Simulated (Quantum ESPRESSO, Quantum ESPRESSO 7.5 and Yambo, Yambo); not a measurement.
# How the form of the self-energy moves the gap of BiTeI (1T monolayer (Janus))

How much does the gap of BiTeI (1T monolayer (Janus)) depend on the approximation to the self-energy?

Method: PBE and many-body steps on it, plane waves, in Quantum ESPRESSO 7.5 and Yambo 5.3.0.

## Step 1: Set-up

The cell holds 3 atoms: 1 Bi, 1 Te and 1 I. Its edges and angles: a = 4.427 Å, b = 4.427 Å, c = 16.000 Å, α = 90.0°, β = 90.0°, γ = 120.0°. Vacuum lies along c.

The structure was relaxed with PBE. The runs that relaxed it are not among those shown. Spin-orbit coupling is left out unless a step names it.

## Step 2: Empty states on the mesh, 6×6×1 mesh, 397 bands

This step: Quantum ESPRESSO 7.5; DFT, PBE, plane waves, norm-conserving pseudopotentials.

The sums over transitions need many empty states on a uniform mesh; this step solves for them.

File pw.in:

```
&control
  calculation = 'nscf'
  prefix = 'x'
  outdir = 'o'
  pseudo_dir = 'pseudo'
/
&system
  ibrav = 0
  nat = 3
  ntyp = 3
  ecutwfc = 88.0
  nbnd = 397
  force_symmorphic = .true.
/
&electrons
  conv_thr = 1e-9
  electron_maxstep = 80
  diago_full_acc = .true.
  diago_thr_init = 5e-6
/
ATOMIC_SPECIES
  Bi 208.98 Bi.upf
  Te 127.6 Te.upf
  I 126.9 I.upf
CELL_PARAMETERS angstrom
  4.4266797409 0.0000000003 0.0000000000
  -2.2133398707 3.8336171099 0.0000000000
  0.0000000000 0.0000000000 16.0000000000
ATOMIC_POSITIONS crystal
  Bi 0.0000000000 0.0000000000 0.5075591276
  Te 0.3333333333 0.6666666667 0.6141496707
  I 0.6666666667 0.3333333333 0.3782912017
K_POINTS automatic
  6 6 1 0 0 0
```

Command:

```
$ OMP_NUM_THREADS=1 mpirun -n 8 pw.x -nk 4 -in pw.in > pw.out
```

Output:

```text
Program PWSCF v.7.5 starts

     This program is part of the open-source Quantum ESPRESSO suite
     for quantum simulation of materials; please cite
         "P. Giannozzi et al., J. Phys.:Condens. Matter 21 395502 (2009);
         "P. Giannozzi et al., J. Phys.:Condens. Matter 29 465901 (2017);
         "P. Giannozzi et al., J. Chem. Phys. 152 154105 (2020);
     in publications or presentations arising from this work. More details at

     Atomic positions and unit cell read from directory:
     o/x.save/

     Message from routine setup:
[...]
16.7131  16.7673  17.1790  17.5677  17.6184  17.9299  18.0116  18.4328
     [... 38 further rows ...]
    66.9020  67.0646  67.3880  67.3949  67.8545  67.8823  68.1021  68.2884
    68.4125  68.7892  68.8665  69.1197  69.1215

          k = 0.0000-0.5774 0.0000 ( 25498 PWs)   bands (ev):

     [... further k-points ...]

     highest occupied, lowest unoccupied level (ev):    -0.0089    1.5470

     XML data file, pseudopotentials, collected wavefunctions

=------------------------------------------------------------------------------=
   JOB DONE.
=------------------------------------------------------------------------------=
```

Wall time 3.8 min (8 MPI ranks of Arm Neoverse V1, shared host); peak memory 4 GiB; 30 min of CPU time.

This step gave:

```yaml
gap: 1.556 eV
k_of_the_valence_top: 0, 0.1667, 0
k_of_the_conduction_bottom: 0, 0, 0
least_direct_gap: 1.915 eV
k_points_computed: 7
lowest_point_of_the_top_converged_band_above_the_valence_top: 68.5289 eV
```

On this mesh the gap is 1.556 eV.

The density comes from a self-consistent run that is not shown.

## Step 3: Conversion and set-up

This step: Yambo 5.3.0; conversion and set-up on PBE, plane waves, norm-conserving pseudopotentials.

The states are converted to the many-body program's format and the q mesh is built.

Command:

```
$ (cd o/x.save; p2y > p2y.log; mv SAVE ../..); yambo > setup.log
```

Output:

```text
 Yambo, version 5.3.0

 [02] CORE Variables Setup
 =========================

  [02.01] Unit cells
  ==================

  Cell kind             :  HCP
  Atoms in the cell     :  Bi  Te  I
  number of Bi atoms    :  1
  number of Te atoms    :  1
  number of I  atoms    :  1

  List of atomic masses
  Mass of Bi    :  208.9800
  Mass of Te    :  127.6000
  Mass of I     :  126.9000

  List of atomic coordinates    : [cc]
  Bi1       :   0.00000   0.00000  15.34636  order 1
  Te1       : -0.73322E-09   4.8297       18.569      order 2
[...]
BZ  Q-points                                      :   36

 K/Q-points units:
 rlu = crystal or reduced units; cc = cartesian coordinates; iku = interal k-units

 Q [1]          [rlu]:  0.000000  0.000000  0.000000
 Q [2]          [rlu]: -0.80264E-18  0.16667       0.0000
 Q [3]          [rlu]: -0.16053E-17  0.33333       0.0000
 Q [4]          [rlu]:  0.24079E-17 -0.50000       0.0000
 Q [5]          [rlu]:  0.166667  0.166667  0.000000
 Q [6]          [rlu]:  0.166667  0.333333  0.000000
 Q [7]          [rlu]:  0.333333  0.333333  0.000000

  [03.01] X indexes
  =================

   [03.01.01] Sigma indexes
   ========================

 [06] Game Over & Game summary
```

## Step 4: G0W0, Godby-Needs plasmon pole

G0W0 replaces the xc potential by the self-energy, built once from these orbitals. Only a window of levels is corrected, while the sums run over the empty bands that the input names.

This step: G0W0 on PBE, plane waves, norm-conserving pseudopotentials.

File gw2.in:

```
HF_and_locXC
gw0
dyson
ppa
em1d
rim_cut
rim_w
RandQpts= 3000000
RandGvec= 100 RL
CUTGeo= "slab z"
RandGvecW= 9 RL
EXXRLvcs= 88 Ry
VXCRLvcs= 352 Ry
Chimod= "HARTREE"
% BndsRnXp
 1 | 203 |
%
NGsBlkXp= 8 Ry
% LongDrXp
 1 | 1 | 0 |
%
% GbndRnge
 1 | 203 |
%
DysSolver= "n"
ExtendOut
PPAPntXp= 27.21138 eV
% QPkrange
 2 | 2 | 35 | 38 |
 1 | 1 | 35 | 38 |
%
```

Command:

```
$ OMP_NUM_THREADS=1 mpirun -n 8 yambo -F gw2.in -J gw2 -C gw2 > gw2.log
```

Output:

```text
 Yambo, version 5.3.0

 [02] CORE Variables Setup
 =========================

  [... cell, symmetries and grids as in the set-up ...]

  [02.05] Energies & Occupations
  ==============================

  [X] === General ===
  [X] Electronic Temperature                        :  0.000000  0.000000 [eV K]
  [X] Bosonic    Temperature                        :  0.000000  0.000000 [eV K]
  [X] Finite Temperature mode                       : no
  [X] El. density                                   :  0.26517E+24 [cm-3]
  [X] Fermi Level                                   : -0.008867 [eV]

  [X] === Gaps and Widths ===
  [X] Conduction Band Min                           :  1.555872 [eV]
  [X] Valence Band Max                              :  0.000000 [eV]
  [X] Filled Bands                                  :   36
  [X] Empty Bands                                   :    37   397
  [X] Direct Gap                                    :  1.914790 [eV]
  [X] Direct Gap localized at k                     :  1
  [X] Indirect Gap                                  :  1.555872 [eV]
  [X] Indirect Gap between kpts                     :  2  1
  [X] Last valence band width                       :  0.645333 [eV]
  [X] 1st conduction band width                     :  1.414338 [eV]

 [03] Transferred momenta grid and indexing
 ==========================================

 IBZ Q-points                                      :   7
 BZ  Q-points                                      :   36

 K/Q-points units:
 rlu = crystal or reduced units; cc = cartesian coordinates; iku = interal k-units

 Q [1]          [rlu]:  0.000000  0.000000  0.000000
 Q [2]          [rlu]: -0.80264E-18  0.16667       0.0000
 Q [3]          [rlu]: -0.16053E-17  0.33333       0.0000
 Q [4]          [rlu]:  0.24079E-17 -0.50000       0.0000
 Q [5]          [rlu]:  0.166667  0.166667  0.000000
 Q [6]          [rlu]:  0.166667  0.333333  0.000000
 Q [7]          [rlu]:  0.333333  0.333333  0.000000

 [04] Coloumb potential Random Integration (RIM)
 ===============================================

 Performing RIM of v_slab

  [04.01] RIM initialization
  ==========================

  * Diagonal components only detected *

  8 x (sBL volume)        :  0.030083 [a.u.]
  sBZ random points       :  3000000
  Points outside the sBZ  :  24001124
  RL volume               :  0.135374 [a.u.]
  Integrated volume       :  0.135368 [a.u.]

  [04.02] RIM integrals
  =====================

  Gamma point sphere radius             :  0.033941 [a.u.]
  Points outside the sphere             :  2398760
  [Int_sBZ(q=0) 1/q^2]*(Vol_sBZ)^(-1/3) =:  7.437435
                                 should be <:  7.795600

  Summary of Coulomb integrals for non-metallic bands |Q|[au] RIM/Bare

  Q [1] 0.100000E-4 0.954056 * Q [2] 0.144551 0.974944
  Q [5] 0.250370 1.017279 * Q [3] 0.289102 1.019021
  Q [6] 0.382446 1.016144 * Q [4] 0.433653 1.013957
  Q [7] 0.500739 1.010902
  Non-periodic chartesian directions : none
  Optical renormalization            :  30.23562 [au]
  Polarizability dimension           : length

 [05] Coloumb potential CutOffslab
 =================================

 Cut directionsZ
 Slab Cutoff:Z
 Symmetry test passed : yes

 [06] Dipoles
 ============

  [06.01] Setup: observables and procedures
  =========================================

  [WARNING] [x,Vnl] slows the Dipoles computation. To neglect it rename the ns.kb_pp file

 [07] Dynamic Dielectric Matrix (PPA)
 ====================================

 [SLK-Inversion]  Pools        :  2
 [SLK-Inversion]  BLACS grid   :  2  2

 [WR./gw2//ndb.pp]---------------------------------------------------------------
  Brillouin Zone Q/K grids (IBZ/BZ)                :    7   36    7   36
  RL vectors                                       :  29705 [WF]
  Coulomb cutoff potential                         : slab z
  Electronic Temperature                           :  0.000000 [K]
  Bosonic    Temperature                           :  0.000000 [K]
[...]
X Time ordering                                  : R
  X Hxc Kernel                                     : HARTREE
  X Drude frequency                                :  0.000000  0.000000
  X poles                                          :  100.0000 [o/o]
  RL vectors in the sum                            :  29705
  [r,Vnl] included                                 : yes
  Field direction                                  :  0.707107E-5  0.707107E-5   0.00000
  BZ energy Double Grid                            : no
  BZ energy DbGd points                            : 0
  BZ Q point size factor                           : -1.000000
  X Optical Averaged directions                    : none

 [08] Local Exchange-Correlation + Non-Local Fock
 ================================================

 [VXC] Plane waves :  203983
 [EXS] Plane waves :  25543

 QP @ state[ 1 ] K range:  1  2
 QP @ state[ 1 ] b range:   35   38

 [xc] Functional : Perdew, Burke & Ernzerhof(X)+Perdew, Burke & Ernzerhof(C)
 [xc] LIBXC used to calculate xc functional
  PP Number of Atomic Species                      :  3
  NLCC RL compoments                               :  203983
  PP Number of Atomic Species                      :  3
  NLCC RL compoments                               :  203983

 [xc] E_xc :  -59.21645 [Ha]
      E_xc :  -118.4329 [Ry]

  Local XC kind (lXC) : Perdew, Burke & Ernzerhof(X)+Perdew, Burke & Ernzerhof(C)
  Non-Local XC kind (nlXC) : Hartree-Fock

  Corrections @ K [1] :  [eV]
 <35|nlXC|35> = -14.88473  0.69357E-17 <35|lXC|35> = -12.99235  0.80558E-31
 <36|nlXC|36> = -14.88473  0.78177E-17 <36|lXC|36> = -12.99235 -0.47204E-16
 <37|nlXC|37> = -8.115719 -0.10705E-17 <37|lXC|37> = -11.21478  0.40007E-28
 <38|nlXC|38> = -8.835324  0.32639E-17 <38|lXC|38> = -12.04238 -0.16324E-31

  Corrections @ K [2] :  [eV]
 <35|nlXC|35> = -15.22354 -0.10015E-17 <35|lXC|35> = -13.12757 -0.47204E-16
 <36|nlXC|36> = -14.44125  0.52820E-17 <36|lXC|36> = -12.85972  0.23602E-16
 <37|nlXC|37> = -8.188241  0.12136E-17 <37|lXC|37> = -11.36219 -0.18882E-15
 <38|nlXC|38> = -8.922280 -0.97206E-18 <38|lXC|38> = -12.30015 -0.18882E-15

 [09] Dyson equation: Newton solver
 ==================================

  [09.01] RIM-W interpolation
  ===========================

  [WARNING] RIM-W works only for 2D semiconductors with slab cutoff
  Found compatible q grid: 2D
  q_min[ 1 ]:  0.16667      0.12899E-11   0.0000     [rlu]
   0.166667  0.083333  0.000000 [iku]
  q_min[ 2 ]:  0.80264E-18  0.16667       0.0000     [rlu]
  -0.13043E-10  0.16667       0.0000     [iku]
  G-vectors :   9
  G-vectors loaded:   61
  Number of interpolated frequencies:  2

  Evaluating coefficients q = 0
  Evaluating coefficients q = 0

  [09.02] RIM-W integrals
  =======================

  8 x (sBL volume)        :  0.030083 [a.u.]
  sBZ random points       :  3000000
  Points outside the sBZ  :  24001124
  RL volume               :  0.135374 [a.u.]
  Integrated volume       :  0.135368 [a.u.]

  [09.03] RIM integrals
  =====================

  Comparison between head Wc = W - v averages: < Wc > [au] RIM-W/RIM

   < -Wc [Q = 1] > 0.302532E-1 0.417090E-4 * < -Wc [Q = 2] > 0.005393 0.005258
   < -Wc [Q = 3] > 0.001074 0.001057 * < -Wc [Q = 4] > 0.376278E-3 0.372943E-3
   < -Wc [Q = 5] > 0.001541 0.001513 * < -Wc [Q = 6] > 0.522856E-3 0.517369E-3
   < -Wc [Q = 7] > 0.249849E-3 0.247735E-3

  Comparison between head Wc = W - v averages: < Wc > [au] RIM-W/RIM

   < -Wc [G = 1,G`=0] > 0.302532E-1 0.417090E-4 * < -Wc [G = 2,G`=0] >-0.001416 0.000000
   < -Wc [G = 3,G`=0] >-0.001416 0.000000 * < -Wc [G = 4,G`=0] >-0.464561E-4  0.00000
   < -Wc [G = 5,G`=0] >-0.464276E-4  0.00000 * < -Wc [G = 6,G`=0] > 0.130496E-3  0.00000
   < -Wc [G = 7,G`=0] > 0.130469E-3  0.00000 * < -Wc [G = 8,G`=0] >-0.950554E-5  0.00000
   < -Wc [G = 9,G`=0] >-0.950496E-5  0.00000

 [10] G0W0 (W PPA)
 =================

 [  GW  ] Bands range     :    1  203
 [GW/PPA] G damping       :  0.100000 [eV]

 QP @ state[ 1 ] K range:  1  2
 QP @ state[ 1 ] b range:   35   38

  Sc/G bands                                       :    1  203
  Sc/G damping                                     :  0.100000 ev
  Sc bands terminator                              : no
  Sx RL components                                 :  25543

  QP @ state[ 1 ] K range                          :  1  2
  QP @ state[ 1 ] b range                          :   35   38
  GF energies kind                                 : Perdew, Burke & Ernzerhof(X)+Perdew, Burke & Ernzerhof(C)
  GF WF`s kind                                     : Perdew, Burke & Ernzerhof(X)+Perdew, Burke & Ernzerhof(C)
  Xs energies kind                                 : Perdew, Burke & Ernzerhof(X)+Perdew, Burke & Ernzerhof(C)
  Xs WF`s kind                                     : Perdew, Burke & Ernzerhof(X)+Perdew, Burke & Ernzerhof(C)

 [14] Game Over & Game summary
```

This step gave:

```yaml
g0w0_gap_on_the_points_computed: 2.492 eV
starting_gap_on_the_mesh: 1.556 eV
k_of_the_valence_top: 0, 0.1667, 0
k_of_the_conduction_bottom: 0, 0, 0
least_direct_g0w0_gap_on_the_computed_points: 2.904 eV
z_at_the_valence_top: 0.7555
z_at_the_conduction_bottom: 0.7697
```

The gap on the mesh goes from 1.56 eV to 2.49 eV, a correction of +0.94 eV.

[end of part 1 of 2]

[Paths, hosts, dates, memory and timing lines, banners, echoed tables and standing remarks are left out of the program output.]

[Logs are printed without paths, hosts, clocks, repeated set-up lines and the standing remarks that a program may print on its own settings, such as how far it seeks lower states.]

[Runs of the session that timed out or met a known fault of the program may be left out.]

[Hosts, paths, dates, database ids (printed as entryN), source tags and the programs' standing remarks are cut or masked in the printed files.]
